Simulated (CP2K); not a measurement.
**Core excitations of cyanooxirane**

Where do the core excitations of cyanooxirane lie (C K and O K edges), and which settings decide that?

Main program and level: CP2K 2026.2; linear-response TDDFT with core-valence separation, all-electron GAPW.

Report form: the programs' logs are mostly left out.

## Step 1: Starting point

Bond lengths: N1–C2 1.160 Å, C2–C3 1.432 Å, C3–C4 1.507 Å, C3–O5 1.437 Å, C4–O5 1.433 Å, C3–H6 1.082 Å, C4–H7 1.084 Å, C4–H8 1.083 Å. Angles: N1–C2–C3 178.5°, C2–C3–C4 119.7°, C2–C3–O5 114.2°, C2–C3–H6 116.6°, C4–C3–O5 58.2°, C4–C3–H6 118.0°, O5–C3–H6 117.1°, C3–C4–O5 58.5°, C3–C4–H7 119.3°, C3–C4–H8 118.3°, O5–C4–H7 117.5°, O5–C4–H8 117.5°, H7–C4–H8 114.5°, C3–O5–C4 63.3°.

## Step 2: Geometry

The start structure is a rough guess, built from the bonding pattern.

Contents of run.inp:

```
&GLOBAL
  PROJECT mol
  RUN_TYPE GEO_OPT
  PRINT_LEVEL LOW
  PREFERRED_DIAG_LIBRARY SCALAPACK
&END GLOBAL
&MOTION
  &GEO_OPT
    OPTIMIZER BFGS
    MAX_ITER 60
    MAX_FORCE 6.0E-4
    MAX_DR 6.0E-3
    RMS_DR 3.0E-3
  &END GEO_OPT
&END MOTION
&FORCE_EVAL
  &DFT
    BASIS_SET_FILE_NAME BASIS_MOLOPT_UZH
    POTENTIAL_FILE_NAME POTENTIAL_UZH
    CHARGE 0
    &MGRID
      CUTOFF 320
      REL_CUTOFF 40
    &END MGRID
    &SCF
      EPS_SCF 1.0E-6
      MAX_SCF 60
    &END SCF
    &XC
      &XC_FUNCTIONAL PBE
      &END XC_FUNCTIONAL
    &END XC
  &END DFT
  &SUBSYS
    &CELL
      ABC 12 12 12
      PERIODIC XYZ
    &END CELL
    &TOPOLOGY
      &CENTER_COORDINATES
      &END CENTER_COORDINATES
    &END TOPOLOGY
    &COORD
      N     2.579800   -0.357300   -0.279700
      C     1.501100    0.046000   -0.136700
      C     0.167300    0.546700    0.003200
      C    -0.992100   -0.415100    0.020200
      O    -0.481400    0.163700    1.227000
      H    -0.012300    1.551900   -0.355900
      H    -0.808000   -1.470000   -0.145400
      H    -1.954300   -0.065900   -0.332800
    &END COORD
    &KIND N
      BASIS_SET TZV2P-MOLOPT-PBE-GTH-q5
      POTENTIAL GTH-PBE-q5
    &END KIND
    &KIND C
      BASIS_SET TZV2P-MOLOPT-PBE-GTH-q4
      POTENTIAL GTH-PBE-q4
    &END KIND
    &KIND O
      BASIS_SET TZV2P-MOLOPT-PBE-GTH-q6
      POTENTIAL GTH-PBE-q6
    &END KIND
    &KIND H
      BASIS_SET TZV2P-MOLOPT-PBE-GTH-q1
      POTENTIAL GTH-PBE-q1
    &END KIND
  &END SUBSYS
&END FORCE_EVAL
```

On the command line:

```sh
$ OMP_NUM_THREADS=2 cp2k.psmp -i run.inp -o run.out
```

Wall time 2.3 min (2 threads of Arm Neoverse V2, shared host); peak memory 1 GiB.

The optimisation converged. Bond lengths (Å): N1–C2 1.164, C2–C3 1.446, C3–C4 1.481, C3–O5 1.448, C4–O5 1.443, C–H 1.092.

## Step 3: C K edge, PBEh(45%), aug-cc-pVDZ

One atom of each bonding pattern is excited: C2 (bonded to C and N), C3 (bonded to 2 C, O and H) and C4 (bonded to C, O and 2 H).

Contents of run.inp:

```
&GLOBAL
  PROJECT mol
  RUN_TYPE ENERGY
  PRINT_LEVEL LOW
  PREFERRED_DIAG_LIBRARY SCALAPACK
&END GLOBAL
&FORCE_EVAL
  &DFT
    BASIS_SET_FILE_NAME EMSL_BASIS_SETS
    POTENTIAL_FILE_NAME POTENTIAL
    AUTO_BASIS RI_XAS MEDIUM
    CHARGE 0
    &MGRID
      CUTOFF 300
      REL_CUTOFF 50
      NGRIDS 5
    &END MGRID
    &QS
      METHOD GAPW
    &END QS
    &POISSON
      PERIODIC NONE
      PSOLVER WAVELET
    &END POISSON
    &SCF
      SCF_GUESS ATOMIC
      EPS_SCF 1.0E-07
      MAX_SCF 60
    &END SCF
    &XC
      &XC_FUNCTIONAL
        &HYB_GGA_XC_PBEH
          _BETA 0.45
        &END HYB_GGA_XC_PBEH
      &END XC_FUNCTIONAL
      &HF
        FRACTION 0.45
        &MEMORY
          MAX_MEMORY 4800
        &END MEMORY
      &END HF
    &END XC
    &XAS_TDP
      &DONOR_STATES
        DEFINE_EXCITED BY_INDEX
        ATOM_LIST 2 3 4
        STATE_TYPES 1s 1s 1s
        N_SEARCH 5
        LOCALIZE
      &END DONOR_STATES
      TAMM_DANCOFF T
      N_EXCITED 30
      GRID C 150 200
      &KERNEL
        RI_REGION 3
        &XC_FUNCTIONAL
          &HYB_GGA_XC_PBEH
            _BETA 0.45
          &END HYB_GGA_XC_PBEH
        &END XC_FUNCTIONAL
        &EXACT_EXCHANGE
          FRACTION 0.45
        &END EXACT_EXCHANGE
      &END KERNEL
    &END XAS_TDP
    &LOCALIZE
    &END LOCALIZE
  &END DFT
  &SUBSYS
    &CELL
      ABC 13 13 13
      PERIODIC NONE
    &END CELL
    &TOPOLOGY
      &CENTER_COORDINATES
      &END CENTER_COORDINATES
    &END TOPOLOGY
    &COORD
      N     2.596651   -0.355149   -0.282087
      C     1.506499    0.031541   -0.150538
      C     0.156127    0.527430    0.000422
      C    -0.990066   -0.411148    0.000743
      O    -0.521902    0.179526    1.231565
      H     0.004076    1.555653   -0.339066
      H    -0.794507   -1.480554   -0.105646
      H    -1.956877   -0.047298   -0.355392
    &END COORD
    &KIND N
      BASIS_SET aug-cc-pVDZ
      POTENTIAL ALL
    &END KIND
    &KIND C
      BASIS_SET aug-cc-pVDZ
      POTENTIAL ALL
    &END KIND
    &KIND O
      BASIS_SET aug-cc-pVDZ
      POTENTIAL ALL
    &END KIND
    &KIND H
      BASIS_SET aug-cc-pVDZ
      POTENTIAL ALL
    &END KIND
  &END SUBSYS
&END FORCE_EVAL
```

The job ended after 52 s (2 threads; peak memory 1.5 GiB; 88 s of CPU time).

142 basis functions. The leading line of an atom is its first one with 35 % of the strongest within 2.5 eV of its lowest line over the strength cut. The first lines with a strength over 0.0015, states within 0.01 eV together:

| atom | energy (eV) | states | strength, one atom |
| --- | --- | --- | --- |
| C2 (bonded to C and N) | 282.18 | 1 | 0.0468 |
|  | 282.43 | 1 | 0.0538 |
|  | 286.48 | 1 | 0.0020 |
|  | 286.56 | 1 | 0.0028 |
|  | 286.73 | 1 | 0.0038 |
|  | 287.39 | 1 | 0.0086 |
|  | 287.56 | 1 | 0.0059 |
| C3 (bonded to 2 C, O and H) | 284.72 | 1 | 0.0325 |
|  | 286.16 | 1 | 0.0122 |
|  | 286.90 | 1 | 0.0048 |
|  | 287.68 | 1 | 0.0163 |
|  | 287.74 | 1 | 0.0160 |
|  | 288.15 | 1 | 0.0028 |
|  | 288.94 | 1 | 0.0133 |
| C4 (bonded to C, O and 2 H) | 284.44 | 1 | 0.0491 |
|  | 285.63 | 1 | 0.0138 |
|  | 285.98 | 1 | 0.0043 |
|  | 286.58 | 1 | 0.0239 |
|  | 287.21 | 1 | 0.0036 |
|  | 287.49 | 1 | 0.0106 |
|  | 288.26 | 1 | 0.0056 |

On this uncorrected scale the thresholds (GW2X ionisation energy less its shift, from the run below) lie at C2 287.6, C3 289.2 and C4 288.5 eV; lines above them are discretised continuum.

Broadened with Gaussians of full width 0.5 eV, alike atoms added (oscillator strength per eV; rows of zeros left out):

| E (eV) | sum | C2 | C3 | C4 |
| --- | --- | --- | --- | --- |
| 281.50 | 0.001 | 0.001 | 0.000 | 0.000 |
| 281.75 | 0.012 | 0.012 | 0.000 | 0.000 |
| 282.00 | 0.075 | 0.075 | 0.000 | 0.000 |
| 282.25 | 0.152 | 0.152 | 0.000 | 0.000 |
| 282.50 | 0.124 | 0.124 | 0.000 | 0.000 |
| 282.75 | 0.036 | 0.036 | 0.000 | 0.000 |
| 283.00 | 0.003 | 0.003 | 0.000 | 0.000 |
| 283.75 | 0.001 | 0.000 | 0.000 | 0.001 |
| 284.00 | 0.012 | 0.000 | 0.000 | 0.011 |
| 284.25 | 0.068 | 0.000 | 0.006 | 0.063 |
| 284.50 | 0.124 | 0.000 | 0.036 | 0.088 |
| 284.75 | 0.091 | 0.000 | 0.060 | 0.031 |
| 285.00 | 0.029 | 0.000 | 0.025 | 0.003 |
| 285.25 | 0.009 | 0.001 | 0.003 | 0.005 |
| 285.50 | 0.025 | 0.002 | 0.000 | 0.022 |
| 285.75 | 0.031 | 0.001 | 0.003 | 0.027 |
| 286.00 | 0.033 | 0.001 | 0.017 | 0.015 |
| 286.25 | 0.044 | 0.005 | 0.021 | 0.018 |
| 286.50 | 0.063 | 0.013 | 0.008 | 0.042 |
| 286.75 | 0.053 | 0.012 | 0.008 | 0.033 |
| 287.00 | 0.027 | 0.007 | 0.008 | 0.012 |
| 287.25 | 0.043 | 0.017 | 0.008 | 0.017 |
| 287.50 | 0.084 | 0.025 | 0.037 | 0.023 |
| 287.75 | 0.082 | 0.012 | 0.060 | 0.011 |
| 288.00 | 0.040 | 0.005 | 0.029 | 0.007 |
| 288.25 | 0.031 | 0.005 | 0.007 | 0.019 |
| 288.50 | 0.042 | 0.005 | 0.005 | 0.032 |
| 288.75 | 0.066 | 0.009 | 0.021 | 0.036 |
| 289.00 | 0.085 | 0.009 | 0.041 | 0.035 |
| 289.25 | 0.068 | 0.005 | 0.035 | 0.028 |
| 289.50 | 0.056 | 0.005 | 0.035 | 0.015 |
| 289.75 | 0.065 | 0.005 | 0.051 | 0.009 |
| 290.00 | 0.062 | 0.008 | 0.049 | 0.006 |
| 290.25 | 0.038 | 0.010 | 0.024 | 0.004 |
| 290.50 | 0.025 | 0.005 | 0.017 | 0.003 |
| 290.75 | 0.040 | 0.004 | 0.027 | 0.008 |
| 291.00 | 0.032 | 0.004 | 0.016 | 0.011 |
| 291.25 | 0.022 | 0.007 | 0.008 | 0.008 |
| 291.50 | 0.033 | 0.011 | 0.015 | 0.006 |
| 291.75 | 0.035 | 0.010 | 0.015 | 0.010 |
| 292.00 | 0.040 | 0.007 | 0.017 | 0.015 |
| 292.25 | 0.047 | 0.007 | 0.031 | 0.008 |
| 292.50 | 0.026 | 0.004 | 0.020 | 0.002 |
| 292.75 | 0.013 | 0.002 | 0.009 | 0.002 |
| 293.00 | 0.021 | 0.005 | 0.010 | 0.006 |
| 293.25 | 0.032 | 0.005 | 0.014 | 0.012 |
| 293.50 | 0.037 | 0.005 | 0.010 | 0.022 |

## Step 4: GW2X correction, C K edge

Changed: GW2X switched on. The orbitals of the earlier run with this functional and basis are copied in, so most of the SCF is skipped.

Changes to run.inp since step 3:

```diff
@@ -25,3 +25,3 @@
     &SCF
-      SCF_GUESS ATOMIC
+      SCF_GUESS RESTART
       EPS_SCF 1.0E-07
@@ -64,2 +64,4 @@
       &END KERNEL
+      &GW2X
+      &END GW2X
     &END XAS_TDP
```

Run time: 21 s. Hardware: 2 threads; peak memory 1.5 GiB; 35 s of CPU time.

The closing ENERGY line (-244.612 Ha) differs from the SCF total energy (-245.784 Ha); it is printed after the GW2X step and isn't used here.

Against PBEh(45%) in aug-cc-pVDZ, the leading lines move by +6.66 eV (C2, to 288.84), +6.10 eV (C3, to 290.82) and +6.30 eV (C4, to 290.74).

| atom | GW2X shift (eV) | core ionisation energy (eV) | leading line (eV) | term value (eV) |
| --- | --- | --- | --- | --- |
| C2 | 6.66 | 294.27 | 288.84 | 5.43 |
| C3 | 6.10 | 295.33 | 290.82 | 4.51 |
| C4 | 6.31 | 294.82 | 290.74 | 4.08 |

## Step 5: O K edge, PBEh(45%), aug-cc-pVDZ

One atom of each bonding pattern is excited: O5 (bonded to 2 C).

Changes to run.inp since step 4:

```diff
@@ -45,4 +45,4 @@
         DEFINE_EXCITED BY_INDEX
-        ATOM_LIST 2 3 4
-        STATE_TYPES 1s 1s 1s
+        ATOM_LIST 5
+        STATE_TYPES 1s
         N_SEARCH 5
@@ -52,3 +52,3 @@
       N_EXCITED 30
-      GRID C 150 200
+      GRID O 150 200
       &KERNEL
@@ -64,4 +64,2 @@
       &END KERNEL
-      &GW2X
-      &END GW2X
     &END XAS_TDP
```

Elapsed: 12 s, on 2 threads; peak memory 1.4 GiB; 20 s of CPU time.

142 basis functions. The leading line of an atom is its first one with 35 % of the strongest within 2.5 eV of its lowest line over the strength cut. The first lines with a strength over 0.0015, states within 0.01 eV together:

| atom | energy (eV) | states | strength, one atom |
| --- | --- | --- | --- |
| O5 (bonded to 2 C) | 529.97 | 1 | 0.0405 |
|  | 531.14 | 1 | 0.0385 |
|  | 532.64 | 1 | 0.0017 |
|  | 534.58 | 1 | 0.0109 |
|  | 535.02 | 1 | 0.0036 |
|  | 535.22 | 1 | 0.0049 |
|  | 535.52 | 1 | 0.0022 |

On this uncorrected scale the thresholds (GW2X ionisation energy less its shift, from the run below) lie at O5 534.7 eV; lines above them are discretised continuum.

Broadened with Gaussians of full width 0.5 eV, alike atoms added (oscillator strength per eV; rows of zeros left out):

| E (eV) | sum |
| --- | --- |
| 529.50 | 0.007 |
| 529.75 | 0.044 |
| 530.00 | 0.075 |
| 530.25 | 0.033 |
| 530.50 | 0.004 |
| 530.75 | 0.014 |
| 531.00 | 0.058 |
| 531.25 | 0.063 |
| 531.50 | 0.017 |
| 531.75 | 0.001 |
| 532.25 | 0.001 |
| 532.50 | 0.002 |
| 532.75 | 0.003 |
| 533.00 | 0.001 |
| 533.25 | 0.001 |
| 533.50 | 0.002 |
| 533.75 | 0.002 |
| 534.00 | 0.001 |
| 534.25 | 0.006 |
| 534.50 | 0.020 |
| 534.75 | 0.020 |
| 535.00 | 0.016 |
| 535.25 | 0.015 |
| 535.50 | 0.011 |
| 535.75 | 0.010 |
| 536.00 | 0.012 |
| 536.25 | 0.010 |
| 536.50 | 0.006 |
| 536.75 | 0.003 |
| 537.00 | 0.002 |
| 537.25 | 0.005 |
| 537.50 | 0.008 |
| 537.75 | 0.007 |
| 538.00 | 0.004 |
| 538.25 | 0.008 |
| 538.50 | 0.017 |
| 538.75 | 0.015 |
| 539.00 | 0.004 |
| 539.25 | 0.002 |
| 539.50 | 0.004 |
| 539.75 | 0.005 |
| 540.00 | 0.008 |
| 540.25 | 0.013 |

## Step 6: GW2X correction, O K edge

Changed: GW2X switched on. The orbitals of the earlier run with this functional and basis are copied in, so most of the SCF is skipped.

Changes to run.inp since step 5:

```diff
@@ -64,2 +64,4 @@
       &END KERNEL
+      &GW2X
+      &END GW2X
     &END XAS_TDP
```

Wall time 14 s (2 threads); peak memory 1.4 GiB; 22 s of CPU time.

The closing ENERGY line (-244.612 Ha) differs from the SCF total energy (-245.784 Ha); it is printed after the GW2X step and isn't used here.

Against PBEh(45%) in aug-cc-pVDZ, the leading line moves by +4.68 eV, to 534.65 eV.

| atom | GW2X shift (eV) | core ionisation energy (eV) | leading line (eV) | term value (eV) |
| --- | --- | --- | --- | --- |
| O5 | 4.67 | 539.39 | 534.65 | 4.74 |

## Step 7: Another functional, C K edge

Changed: functional from PBEh(45%) to PBE.

Changes to run.inp since step 3:

```diff
@@ -31,12 +31,5 @@
       &XC_FUNCTIONAL
-        &HYB_GGA_XC_PBEH
-          _BETA 0.45
-        &END HYB_GGA_XC_PBEH
+        &PBE
+        &END PBE
       &END XC_FUNCTIONAL
-      &HF
-        FRACTION 0.45
-        &MEMORY
-          MAX_MEMORY 4800
-        &END MEMORY
-      &END HF
     &END XC
@@ -56,9 +49,5 @@
         &XC_FUNCTIONAL
-          &HYB_GGA_XC_PBEH
-            _BETA 0.45
-          &END HYB_GGA_XC_PBEH
+          &PBE
+          &END PBE
         &END XC_FUNCTIONAL
-        &EXACT_EXCHANGE
-          FRACTION 0.45
-        &END EXACT_EXCHANGE
       &END KERNEL
```

It took 49 s on 2 threads; peak memory 1.1 GiB.

Against PBEh(45%) in aug-cc-pVDZ, the leading lines move by -12.85 eV (C2, to 269.33), -13.83 eV (C3, to 270.89) and -14.26 eV (C4, to 270.18); the strength of C2's goes from 0.0468 to 0.0150, so the two may not be the same state. The next line of C2 over the strength cut lies 0.50 eV higher, against 0.25.

## Step 8: Another functional, O K edge

Changed: functional from PBEh(45%) to PBE. The orbitals of the earlier run with this functional and basis are copied in, so most of the SCF is skipped.

Changes to run.inp since step 5:

```diff
@@ -31,12 +31,5 @@
       &XC_FUNCTIONAL
-        &HYB_GGA_XC_PBEH
-          _BETA 0.45
-        &END HYB_GGA_XC_PBEH
+        &PBE
+        &END PBE
       &END XC_FUNCTIONAL
-      &HF
-        FRACTION 0.45
-        &MEMORY
-          MAX_MEMORY 4800
-        &END MEMORY
-      &END HF
     &END XC
@@ -56,9 +49,5 @@
         &XC_FUNCTIONAL
-          &HYB_GGA_XC_PBEH
-            _BETA 0.45
-          &END HYB_GGA_XC_PBEH
+          &PBE
+          &END PBE
         &END XC_FUNCTIONAL
-        &EXACT_EXCHANGE
-          FRACTION 0.45
-        &END EXACT_EXCHANGE
       &END KERNEL
```

The job ended after 6.9 s (2 threads; peak memory 1.1 GiB).

Against PBEh(45%) in aug-cc-pVDZ, the leading line moves by -18.96 eV, to 511.01 eV; the strength of O5's goes from 0.0405 to 0.0127, so the two may not be the same state. The next line of O5 over the strength cut lies 0.87 eV higher, against 1.17.

## Step 9: Another basis, C K edge

Changed: basis from aug-cc-pVDZ to aug-pc-1.

Changes to run.inp since step 3:

```diff
@@ -88,3 +88,3 @@
     &KIND N
-      BASIS_SET aug-cc-pVDZ
+      BASIS_SET aug-pc-1
       POTENTIAL ALL
@@ -92,3 +92,3 @@
     &KIND C
-      BASIS_SET aug-cc-pVDZ
+      BASIS_SET aug-pc-1
       POTENTIAL ALL
@@ -96,3 +96,3 @@
     &KIND O
-      BASIS_SET aug-cc-pVDZ
+      BASIS_SET aug-pc-1
       POTENTIAL ALL
@@ -100,3 +100,3 @@
     &KIND H
-      BASIS_SET aug-cc-pVDZ
+      BASIS_SET aug-pc-1
       POTENTIAL ALL
```

Elapsed: 53 s, on 2 threads; peak memory 1.5 GiB.

Against PBEh(45%) in aug-cc-pVDZ, the leading lines move by -0.28 eV (C2, to 281.90), -0.27 eV (C3, to 284.45) and -0.26 eV (C4, to 284.18); the strength of C2's goes from 0.0468 to 0.0496.

| atom | energy (eV) | states | strength, one atom |
| --- | --- | --- | --- |
| C2 (bonded to C and N) | 281.90 | 1 | 0.0496 |
|  | 282.15 | 1 | 0.0566 |
|  | 286.14 | 1 | 0.0026 |
|  | 286.21 | 1 | 0.0024 |
| C3 (bonded to 2 C, O and H) | 284.45 | 1 | 0.0346 |
|  | 285.92 | 1 | 0.0127 |
|  | 286.62 | 1 | 0.0047 |
|  | 287.40 | 1 | 0.0162 |
| C4 (bonded to C, O and 2 H) | 284.18 | 1 | 0.0518 |
|  | 285.38 | 1 | 0.0139 |
|  | 285.73 | 1 | 0.0046 |
|  | 286.34 | 1 | 0.0247 |

## Step 10: Another basis, O K edge

Changed: basis from aug-cc-pVDZ to 6-31G*.

Changes to run.inp since step 5:

```diff
@@ -25,3 +25,3 @@
     &SCF
-      SCF_GUESS RESTART
+      SCF_GUESS ATOMIC
       EPS_SCF 1.0E-07
@@ -88,3 +88,3 @@
     &KIND N
-      BASIS_SET aug-cc-pVDZ
+      BASIS_SET 6-31G*
       POTENTIAL ALL
@@ -92,3 +92,3 @@
     &KIND C
-      BASIS_SET aug-cc-pVDZ
+      BASIS_SET 6-31G*
       POTENTIAL ALL
@@ -96,3 +96,3 @@
     &KIND O
-      BASIS_SET aug-cc-pVDZ
+      BASIS_SET 6-31G*
       POTENTIAL ALL
@@ -100,3 +100,3 @@
     &KIND H
-      BASIS_SET aug-cc-pVDZ
+      BASIS_SET 6-31G*
       POTENTIAL ALL
```

It took 30 s on 2 threads; peak memory 1.2 GiB.

Against PBEh(45%) in aug-cc-pVDZ, the leading line moves by -0.07 eV, to 529.90 eV. The next line of O5 over the strength cut lies 1.35 eV higher, against 1.17.

| atom | energy (eV) | states | strength, one atom |
| --- | --- | --- | --- |
| O5 (bonded to 2 C) | 529.90 | 1 | 0.0414 |
|  | 531.25 | 1 | 0.0430 |
|  | 533.31 | 1 | 0.0031 |
|  | 535.21 | 1 | 0.0063 |

## Step 11: The C K edge level by level

| level | exact exchange (%) | C2 (eV) | C3 (eV) | C4 (eV) |
| --- | --- | --- | --- | --- |
| PBE | 0 | 269.33 | 270.89 | 270.18 |
| PBEh(45%) | 45 | 282.18 | 284.72 | 284.44 |
| PBEh(45%) + GW2X | 45 | 288.84 | 290.82 | 290.74 |

Leading lines.

## Step 12: The O K edge level by level

| level | exact exchange (%) | O5 (eV) |
| --- | --- | --- |
| PBE | 0 | 511.01 |
| PBEh(45%) | 45 | 529.97 |
| PBEh(45%) + GW2X | 45 | 534.65 |

Leading lines.

## Step 13: Results

```json
{"C 1s ionisation energy, PBEh(45%) + GW2X": "C2 294.27, C3 295.33 and C4 294.82 eV", "O 1s ionisation energy, PBEh(45%) + GW2X": "O5 539.39 eV", "C K edge, leading lines, PBEh(45%) + GW2X": "C2 288.84 eV, C3 290.82 eV and C4 290.74 eV", "O K edge, leading lines, PBEh(45%) + GW2X": "O5 534.65 eV"}
```

At the C K edge the leading line of C2 moves from 269.3 eV (PBE) to 282.2 eV (PBEh(45%)); with GW2X it lies at 288.8 eV (PBEh(45%)). At PBEh(45%) + GW2X the leading lines run from C2 (bonded to C and N) to C3 (bonded to 2 C, O and H) over 1.98 eV. At the O K edge the leading line of O5 moves from 511.0 eV (PBE) to 530.0 eV (PBEh(45%)); with GW2X it lies at 534.6 eV (PBEh(45%)). Lines are vertical, at one geometry, with no vibrational structure. GW2X ionisation energies and lines can be off by 1 to 2 eV either way, and a good line position may hide errors that cancel. These values hold no scalar relativity, about 0.1 eV for C 1s. Rydberg lines, and the discretised continuum above threshold, depend on the basis and the box.

[Logs are printed without paths, hosts, clocks, repeated set-up lines and the standing remarks that a program may print on its own settings, such as how far it seeks lower states.]

[Hosts, paths, dates, database ids (printed as entryN), source tags and the programs' standing remarks are cut or masked in the printed files.]
